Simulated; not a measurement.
# Decaying states in the gap of Zn5Se2S3

Wanted: the relaxed cell of Zn5Se2S3, its band edges and its decay constants. It is built by putting Se for part of the S in the ZnS structure of space group R3m, with the volume rescaled by atomic radii. The parent structure comes from the Materials Project.

Method: PBE DFT, plane waves, PAW files, in the first sound run; inputs show where later runs differ.

This is a report of a sequence of runs, with most program output left out.

The structure was built from a prototype and need not be the compound's stable phase.

## Step 1: The starting structure

Symmetry: R3m, No. 160, trigonal system. Conventional cell: a = 3.866 Å, b = 3.866 Å, c = 47.484 Å, α = 90.00°, β = 90.00°, γ = 120.00°. Nearest to Zn lie 4 Se at 2.37 Å. Zn has 3 S at 2.37 Å and 1 Se at 2.37 Å nearest. Zn has 4 S at 2.37 Å nearest. Zn has 3 Se at 2.37 Å and 1 S at 2.37 Å nearest. S has 4 Zn at 2.37 Å nearest. It derives from ZnS. Se for part of the S in the ZnS structure of space group R3m. Farther neighbours and most contacts between anions are not listed.

## Step 2: Relaxing the new crystal

The substituted atoms don't fit the parent's cell, so cell and atoms relax together. A small smearing keeps the run stable in case the gap closes on the way.

File input.yaml:

```yaml
crystal:
  lattice:
    - [1.9332276648, 1.1161495127, 15.8280517118]
    - [-1.9332276648, 1.1161495127, 15.8280517118]
    - [0.0, -2.2322990254, 15.8280517118]
  atoms:
    - { symbol: Zn, position: [0.60002524, 0.60002524, 0.60002524] }
    - { symbol: Zn, position: [0.86669045, 0.86669045, 0.86669045] }
    - { symbol: Zn, position: [0.46665422, 0.46665422, 0.46665422] }
    - { symbol: Zn, position: [3.744e-05, 3.744e-05, 3.744e-05] }
    - { symbol: Zn, position: [0.73335821, 0.73335821, 0.73335821] }
    - { symbol: S, position: [0.05002999, 0.05002999, 0.05002999] }
    - { symbol: S, position: [0.78326864, 0.78326864, 0.78326864] }
    - { symbol: Se, position: [0.64998519, 0.64998519, 0.64998519] }
    - { symbol: S, position: [0.51664334, 0.51664334, 0.51664334] }
    - { symbol: Se, position: [0.91664828, 0.91664828, 0.91664828] }
kpoints:
  mp_grid: { grid: [6, 6, 6] }
scf:
  occupations: { method: gaussian, width: 0.03 }
hamiltonian:
  xc: pbe
output:
  forces: true
  stress: true
relax:
  f_tol: 0.02
  max_steps: 60
  cell: {}
```

Run with:

```sh
> dft run input.yaml --threads 2 --pin off --max-ram 4096MiB --backend cpu --events-out ev --progress --plain --runs-dir out
```

It took 82 s on 2 threads of Arm Neoverse V2, shared host; peak memory 0.68 GiB.

Relaxation path:

| step | energy less that of the first step (eV) | largest force component (eV/Å) | pressure (GPa) | volume (Å³) |
| --- | --- | --- | --- | --- |
| 1 | 0.0000 | 0.7470 | 3.72 | 204.92 |
| 2 | -0.2297 | 0.2463 | 0.96 | 211.99 |
| 3 | -0.2439 | 0.0636 | 0.14 | 214.56 |
| 4 | -0.2444 | 0.0069 | -0.01 | 215.05 |
| 5* | -0.2483 | 0.0070 | -0.01 | 215.05 |

Relaxation steps marked * repeat the geometry before them on a plane-wave basis chosen anew for their cell, so energy and pressure can jump there.

Forces are held to the 6 operations that the run works with; a distortion that breaks them can't arise in this run.

| conventional cell, symmetrised | before | after | change |
| --- | --- | --- | --- |
| a (Å) | 3.866 | 3.928 | +1.6 % |
| b (Å) | 3.866 | 3.928 | +1.6 % |
| c (Å) | 47.484 | 48.295 | +1.7 % |
| volume (Å³/atom) | 20.49 | 21.51 | +4.9 % |

The atoms that moved most (Å, as changes of fractional coordinates times the final cell):

| atom | dx | dy | dz | length |
| --- | --- | --- | --- | --- |
| Zn4 | 0.000 | 0.000 | 0.170 | 0.170 |
| Zn2 | 0.000 | 0.000 | -0.164 | 0.164 |
| S6 | 0.000 | 0.000 | 0.113 | 0.113 |
| S9 | 0.000 | 0.000 | -0.101 | 0.101 |
| Se10 | 0.000 | 0.000 | -0.092 | 0.092 |
| Se8 | 0.000 | 0.000 | 0.067 | 0.067 |
| Zn3 | 0.000 | 0.000 | -0.054 | 0.054 |
| Zn5 | 0.000 | 0.000 | 0.051 | 0.051 |

This step gave:

| Property | Result |
| --- | --- |
| free energy | -30247.1229 eV |
| Fermi energy | 6.857 eV |
| pressure | -0.007521 GPa |

The largest force component on a free atom ends at 0.0070 eV/Å.

## Step 3: The bulk crystal and its band edges

The energy window and the wavevectors of the next steps follow from the band edges, so these are searched first, off the mesh as well.

File input.yaml:

```yaml
crystal:
  lattice:
    - [1.9637673899, 1.1337816312, 16.0982367331]
    - [-1.9637673899, 1.1337816312, 16.0982367331]
    - [0.0, -2.2675632624, 16.0982367331]
  atoms:
    - { symbol: Zn, position: [0.6001442889, 0.6001442889, 0.6001442889] }
    - { symbol: Zn, position: [0.8632851926, 0.8632851926, 0.8632851926] }
    - { symbol: Zn, position: [0.4655384117, 0.4655384117, 0.4655384117] }
    - { symbol: Zn, position: [0.0035663286, 0.0035663286, 0.0035663286] }
    - { symbol: Zn, position: [0.7344242369, 0.7344242369, 0.7344242369] }
    - { symbol: S, position: [0.052369561, 0.052369561, 0.052369561] }
    - { symbol: S, position: [0.7833441107, 0.7833441107, 0.7833441107] }
    - { symbol: Se, position: [0.6513789474, 0.6513789474, 0.6513789474] }
    - { symbol: S, position: [0.514550386, 0.514550386, 0.514550386] }
    - { symbol: Se, position: [0.9147395362, 0.9147395362, 0.9147395362] }
kpoints:
  mp_grid: { grid: [8, 8, 8] }
  band_path: { path: [VBM, CBM], npoints: 30 }
scf:
  occupations: { method: fixed }
hamiltonian:
  xc: pbe
output:
  eigenvalues: true
  write_potential: true
  write_density: true
  volumetric_format: npy
  elf: true
```

Run time: 93 s. Hardware: 2 threads; peak memory 0.88 GiB; 3.1 min of CPU time.

This step gave:

```
free energy         : -30247.1323 eV
Fermi energy        : 6.180 eV
gap on the k-mesh   : 1.350 eV
gap on path         : 1.350 eV, by band count; negative where bands overlap
direct gap on path  : 1.350 eV
edge places on path : 0, 0 1/A along the path
```

Levels at VBM (eV): -6.70, -6.70, -6.69, -6.66, -6.66, -6.64, -6.63, -6.63, -6.56, -6.49, -6.49, -6.46, -6.46, -6.31, -6.30, -6.29, -6.29, -6.27, -6.27, -6.25, -6.25, -6.16, -6.16, -6.14, -6.14, -4.91, -4.81, -2.58, -2.52, -1.37, -1.37, -1.12, -1.12, -0.78, -0.78, -0.40, -0.40, -0.40, 0.00, 0.00.

Electrostatic potential energy in the ac plane of the conventional cell at fractional y = 0.000, with atoms of Zn and S and Se within 0.2 Å of it. With pseudopotentials it is smooth inside the atoms' cores, unlike the true potential.

Ten even steps from '0' (-22 eV) to '9' (11 eV), each cell a mean:
```
12479999998631
22478988898632
99999988999999
99999998999999
99999888899999
99999998999999
99999888899999
99999888899999
99999999999999
99999888899999
66789999999876
12479999998631
11378988998521
89999998999998
01378999998520
54468999998544
89999999999998
00378999998520
11379999998621
77899999999987
01378999998520
55579999998655
77789988999777
55689988899765
```
Columns run along a (3.9 Å; values clipped at the 3rd and 97th percentile), rows up along c (48.3 Å), edges of the conventional cell, whose origin can differ from the input's. Atoms in or near the plane, at fractional coordinates: Zn at (0.00, 0.40), Zn at (0.00, 0.14), Zn at (0.00, 0.53), Zn at (0.00, 0.00), Zn at (0.00, 0.27), S at (0.00, 0.95), S at (0.00, 0.22), Se at (0.00, 0.35), S at (0.00, 0.49), Se at (0.00, 0.09).

ELF in the ac plane of the conventional cell at fractional y = 0.000, with atoms of Zn and S and Se within 0.2 Å of it. It is the smooth field of the valence electrons, not physical close to the nuclei.

Ten even steps from '0' (0.01) to '9' (0.73), each cell a mean:
```
45543211224554
67986321247986
00024566653100
00012333321000
00124566653100
00024566543100
00023444432100
00135777764200
00012334332000
00124555543100
11124566653111
44433222223444
68996311248997
11124566543211
11223444433221
68997411258997
33332333332333
01123566653210
67986311147986
44443223223444
01124677653210
66775310146776
55654322235665
11135788764211
```
Columns run along a (3.9 Å), rows up along c (48.3 Å), edges of the conventional cell, whose origin can differ from the input's. Atoms in or near the plane, at fractional coordinates: Zn at (0.00, 0.40), Zn at (0.00, 0.14), Zn at (0.00, 0.53), Zn at (0.00, 0.00), Zn at (0.00, 0.27), S at (0.00, 0.95), S at (0.00, 0.22), Se at (0.00, 0.35), S at (0.00, 0.49), Se at (0.00, 0.09).

Valence density in the ac plane of the conventional cell at fractional y = 0.000, with atoms of Zn and S and Se within 0.2 Å of it. It is the smooth field of the valence electrons, not physical close to the nuclei.

Ten steps, logarithmic in the rise over the least value, from '_' (0 e/Å³) to '@' (13 e/Å³), each cell a mean:
```
%%##==::..________....--++%%
--------::..........::--==--
________....::::::....______
________............________
________..::::::::....______
________....::::....________
________....::::::....______
________..::::::::....______
__________..........________
________..::::::::....______
++==::..................::==
@@##==::....______....--++%%
--====--::..........::--====
............................
@@##==::............::--++%%
@@%%++--::..........::==**@@
............................
@@##==::............::--++%%
--====--::..______..::--====
::::::..................::::
@@##==::............::--++%%
@@##++::....______..::--**%%
##++--::..............::==**
##++--....::::::::....::==**
```
Columns run along a (3.9 Å), rows up along c (48.3 Å), edges of the conventional cell, whose origin can differ from the input's. Atoms in or near the plane, at fractional coordinates: Zn at (0.00, 0.40), Zn at (0.00, 0.14), Zn at (0.00, 0.53), Zn at (0.00, 0.00), Zn at (0.00, 0.27), S at (0.00, 0.95), S at (0.00, 0.22), Se at (0.00, 0.35), S at (0.00, 0.49), Se at (0.00, 0.09).

The searched edges give 1.35 eV, as on the mesh.

## Step 4: Decaying states in the gap

This step: PBE DFT, plane waves, PAW files; complex bands by layer matching along the plane's normal.

The same crystal is laid in a cell whose first two vectors span the (001) plane (indices of the standard conventional cell, whose axes can be ordered otherwise than in the bulk input). At fixed energy and wavevector in the plane the solver finds all kz, real and complex. A few wavevectors are listed, (0, 0) and (0.5, 0) in units of the plane's reciprocal vectors; the slowest state needn't be among them.

File input.yaml:

```yaml
crystal:
  lattice:
    - [3.92753478, 0.0, 0.0]
    - [1.96376739, 3.401344894, 0.0]
    - [1.96376739, -1.133781631, 16.098236733]
  atoms:
    - { symbol: Zn, position: [0.2002885778, 0.3998557111, 0.1995671333] }
    - { symbol: Zn, position: [0.7265703852, 0.1367148074, 0.4101444222] }
    - { symbol: Zn, position: [0.9310768234, 0.5344615883, 0.6033847649] }
    - { symbol: Zn, position: [0.0071326572, 0.9964336714, 0.9893010142] }
    - { symbol: Zn, position: [0.4688484738, 0.2655757631, 0.7967272893] }
    - { symbol: S, position: [0.104739122, 0.947630439, 0.842891317] }
    - { symbol: S, position: [0.5666882214, 0.2166558893, 0.6499676679] }
    - { symbol: Se, position: [0.3027578948, 0.3486210526, 0.0458631578] }
    - { symbol: S, position: [0.029100772, 0.485449614, 0.456348842] }
    - { symbol: Se, position: [0.8294790724, 0.0852604638, 0.2557813914] }
kpoints:
  mp_grid: { grid: [8, 8, 8] }
scf:
  occupations: { method: fixed }
hamiltonian:
  xc: pbe
output:
  eigenvalues: true
  transmission:
    leads: [[0, 0]]
    kpoints: [[0.0, 0.0], [0.5, 0.0]]
    e_range: [-1.0, 2.35]
    de: 0.06
```

It took 53 s on 2 threads; peak memory 0.86 GiB.

This step gave:

* level to which the leads are filled: 0.6751 eV from the Fermi level
* decay constant at the filling level, zone centre: 0.1158 Å⁻¹
* decay constant at the filling level, slowest listed point: 0.1158 Å⁻¹

K parallel (0, 0); values up to 1.119 1/Å, a degenerate pair printed once or twice; energies at which all values exceed this have no row. Im kz of the slowest decaying states against energy, zero at the highest filled level on the SCF mesh:

| energy (eV) | decay 1 (Å⁻¹) | decay 2 (Å⁻¹) | decay 3 (Å⁻¹) | decay 4 (Å⁻¹) |
| --- | --- | --- | --- | --- |
| -1.00 | 0.170 | - | - | - |
| -0.88 | 0.151 | - | - | - |
| -0.76 | 0.0950 | - | - | - |
| -0.58 | 0.190 | - | - | - |
| -0.46 | 0.159 | - | - | - |
| -0.34 | 0.0421 | 0.142 | - | - |
| -0.22 | 0.0710 | 0.220 | - | - |
| -0.10 | 0.0884 | 0.223 | 1.12 | - |
| 0.02 | 0.100 | 0.173 | 1.06 | - |
| 0.08 | 0.105 | 0.268 | 1.03 | - |
| 0.20 | 0.112 | 0.350 | 0.991 | - |
| 0.32 | 0.116 | 0.402 | 0.951 | - |
| 0.44 | 0.118 | 0.440 | 0.914 | - |
| 0.56 | 0.118 | 0.471 | 0.879 | - |
| 0.74 | 0.114 | 0.509 | 0.827 | - |
| 0.86 | 0.108 | 0.530 | 0.794 | - |
| 0.98 | 0.0983 | 0.548 | 0.760 | - |
| 1.10 | 0.0847 | 0.564 | 0.726 | 1.12 |
| 1.22 | 0.0638 | 0.578 | 0.692 | 1.10 |
| 1.40 | 0.596 | 0.639 | 1.08 | - |
| 1.52 | 0.602 | 0.606 | 1.06 | - |
| 1.64 | 0.563 | 0.615 | 1.05 | - |
| 1.76 | 0.521 | 0.623 | 1.03 | - |
| 1.88 | 0.476 | 0.630 | 1.01 | - |
| 2.06 | 0.0101 | 0.395 | 0.639 | 0.991 |
| 2.18 | 0.326 | 0.644 | 0.974 | - |
| 2.30 | 0.216 | 0.648 | 0.958 | - |

K parallel (0.5, 0); values up to 1.119 1/Å, a degenerate pair printed once or twice; energies at which all values exceed this have no row. Im kz of the slowest decaying states against energy, zero at the highest filled level on the SCF mesh:

| energy (eV) | decay 1 (Å⁻¹) | decay 2 (Å⁻¹) | decay 3 (Å⁻¹) | decay 4 (Å⁻¹) |
| --- | --- | --- | --- | --- |
| -1.00 | 0.216 | 0.220 | - | - |
| -0.82 | 0.226 | 0.237 | 0.241 | - |
| -0.64 | 0.252 | 0.256 | 0.301 | - |
| -0.52 | 0.261 | 0.265 | 0.336 | 1.10 |
| -0.34 | 0.270 | 0.274 | 0.377 | 1.06 |
| -0.16 | 0.278 | 0.281 | 0.408 | 1.02 |
| -0.04 | 0.281 | 0.285 | 0.426 | 0.999 |
| 0.02 | 0.283 | 0.286 | 0.434 | 0.987 |
| 0.14 | 0.285 | 0.288 | 0.448 | 0.965 |
| 0.32 | 0.287 | 0.289 | 0.466 | 0.930 |
| 0.50 | 0.287 | 0.289 | 0.481 | 0.897 |
| 0.68 | 0.286 | 0.287 | 0.494 | 0.863 |
| 0.80 | 0.284 | 0.285 | 0.501 | 0.840 |
| 0.98 | 0.280 | 0.280 | 0.509 | 0.805 |
| 1.16 | 0.273 | 0.274 | 0.516 | 0.770 |
| 1.28 | 0.267 | 0.269 | 0.520 | 0.746 |
| 1.46 | 0.257 | 0.260 | 0.524 | 0.709 |
| 1.64 | 0.245 | 0.249 | 0.527 | 0.671 |
| 1.82 | 0.23 | 0.235 | 0.528 | 0.631 |
| 2.00 | 0.212 | 0.218 | 0.529 | 0.589 |
| 2.12 | 0.197 | 0.204 | 0.528 | 0.560 |
| 2.30 | 0.169 | 0.179 | 0.513 | 0.526 |

At the listed wavevectors the last open channel is at -0.40 eV and the next at +1.40 eV on the grid, wider than the gap, since narrow bands can fall between grid energies. At +0.68 eV, the grid energy nearest the filling level (the middle of the gap on the SCF mesh), the slowest state at the listed wavevectors decays with κ = 0.116 Å⁻¹, its amplitude falling by e over 8.6 Å. Through 1 nm of this crystal that state's transmission falls by exp(−2 × 0.116 Å⁻¹ × 10 Å) = 0.099.

## Step 5: Decay over the two-dimensional zone

The listed points could miss the slowest state, so one energy near mid-gap is solved on a mesh of 12×12.

input.yaml: that of step 4 with these lines changed.

```diff
@@ -24,6 +24,2 @@
   eigenvalues: true
-  transmission:
-    leads: [[0, 0]]
-    kpoints: [[0.0, 0.0], [0.5, 0.0]]
-    e_range: [-1.0, 2.35]
-    de: 0.06
+  transmission: { leads: [[0, 0]], kmesh: [12, 12], e_range: [0.68, 0.69], de: 0.05 }
```

Elapsed: 53 s, on 2 threads; peak memory 0.86 GiB.

This step gave:

```
least decay constant on the mesh : 0.1158 Å⁻¹
```

Slowest decay constant (1/Å; 0 where a channel is open) over k1 and k2. At 0.6800 eV from the Fermi level.

Values, 12 rows by 12 columns:
```
0.293 0.301 0.319 0.319 0.301 0.293 0.289 0.305 0.331 0.331 0.305 0.289
0.305 0.319 0.352 0.319 0.305 0.305 0.298 0.314 0.333 0.314 0.298 0.305
0.311 0.319 0.319 0.311 0.331 0.314 0.306 0.318 0.318 0.306 0.314 0.331
0.305 0.301 0.305 0.331 0.333 0.318 0.291 0.282 0.291 0.318 0.333 0.331
0.293 0.293 0.305 0.314 0.318 0.282 0.179 0.179 0.282 0.318 0.314 0.305
0.286 0.289 0.298 0.306 0.291 0.179 0.116 0.179 0.291 0.306 0.298 0.289
0.293 0.305 0.314 0.318 0.282 0.179 0.179 0.282 0.318 0.314 0.305 0.293
0.305 0.331 0.333 0.318 0.291 0.282 0.291 0.318 0.333 0.331 0.305 0.301
0.311 0.331 0.314 0.306 0.318 0.318 0.306 0.314 0.331 0.311 0.319 0.319
0.305 0.305 0.298 0.314 0.333 0.314 0.298 0.305 0.305 0.319 0.352 0.319
0.293 0.289 0.305 0.331 0.331 0.305 0.289 0.293 0.301 0.319 0.319 0.301
0.286 0.293 0.305 0.311 0.305 0.293 0.286 0.293 0.305 0.311 0.305 0.293
```
Columns: k1 (b1) from -0.5 to 0.417; rows upwards: k2 (b2) from -0.5 to 0.417.

The least value on the mesh is 0.116 Å⁻¹ at +0.68 eV. At that energy the listed points give about 0.116 Å⁻¹ by interpolation, so the mesh holds no clearly slower state.

## Step 6: Band edges at another level

This step: LDA DFT, plane waves, PAW files.

The edges again with LDA, at the same atoms.

File input.yaml:

```yaml
crystal:
  lattice:
    - [1.9637673899, 1.1337816312, 16.0982367331]
    - [-1.9637673899, 1.1337816312, 16.0982367331]
    - [0.0, -2.2675632624, 16.0982367331]
  atoms:
    - { symbol: Zn, position: [0.6001442889, 0.6001442889, 0.6001442889] }
    - { symbol: Zn, position: [0.8632851926, 0.8632851926, 0.8632851926] }
    - { symbol: Zn, position: [0.4655384117, 0.4655384117, 0.4655384117] }
    - { symbol: Zn, position: [0.0035663286, 0.0035663286, 0.0035663286] }
    - { symbol: Zn, position: [0.7344242369, 0.7344242369, 0.7344242369] }
    - { symbol: S, position: [0.052369561, 0.052369561, 0.052369561] }
    - { symbol: S, position: [0.7833441107, 0.7833441107, 0.7833441107] }
    - { symbol: Se, position: [0.6513789474, 0.6513789474, 0.6513789474] }
    - { symbol: S, position: [0.514550386, 0.514550386, 0.514550386] }
    - { symbol: Se, position: [0.9147395362, 0.9147395362, 0.9147395362] }
kpoints:
  mp_grid: { grid: [8, 8, 8] }
  band_path: { path: [VBM, CBM], npoints: 30 }
scf:
  occupations: { method: fixed }
hamiltonian:
  xc: lda
output:
  eigenvalues: true
```

Run time: 81 s. Hardware: 2 threads; peak memory 0.85 GiB.

This step gave:

* free energy: -29613.5400 eV
* Fermi energy: 5.870 eV
* gap on the k-mesh: 1.110 eV
* gap on path: 1.110 eV, by band count; negative where bands overlap
* direct gap on path: 1.110 eV

Levels at VBM (eV): -6.82, -6.82, -6.82, -6.79, -6.79, -6.77, -6.76, -6.76, -6.68, -6.61, -6.61, -6.58, -6.58, -6.44, -6.43, -6.43, -6.42, -6.41, -6.41, -6.39, -6.39, -6.29, -6.29, -6.27, -6.27, -4.99, -4.88, -2.64, -2.58, -1.36, -1.36, -1.12, -1.12, -0.76, -0.76, -0.40, -0.40, -0.39, 0.00, 0.00.

The searched edges give 1.11 eV, as on the mesh.

Between step 3 and this run (LDA) the value for the gap on the k-mesh moves from 1.35 eV to 1.11 eV.

[end of part 1 of 2]

[Logs are printed without paths, hosts, clocks, repeated set-up lines and the standing remarks that a program may print on its own settings, such as how far it seeks lower states.]

[Hosts, paths, dates, database ids (printed as entryN), source tags and the programs' standing remarks are cut or masked in the printed files.]
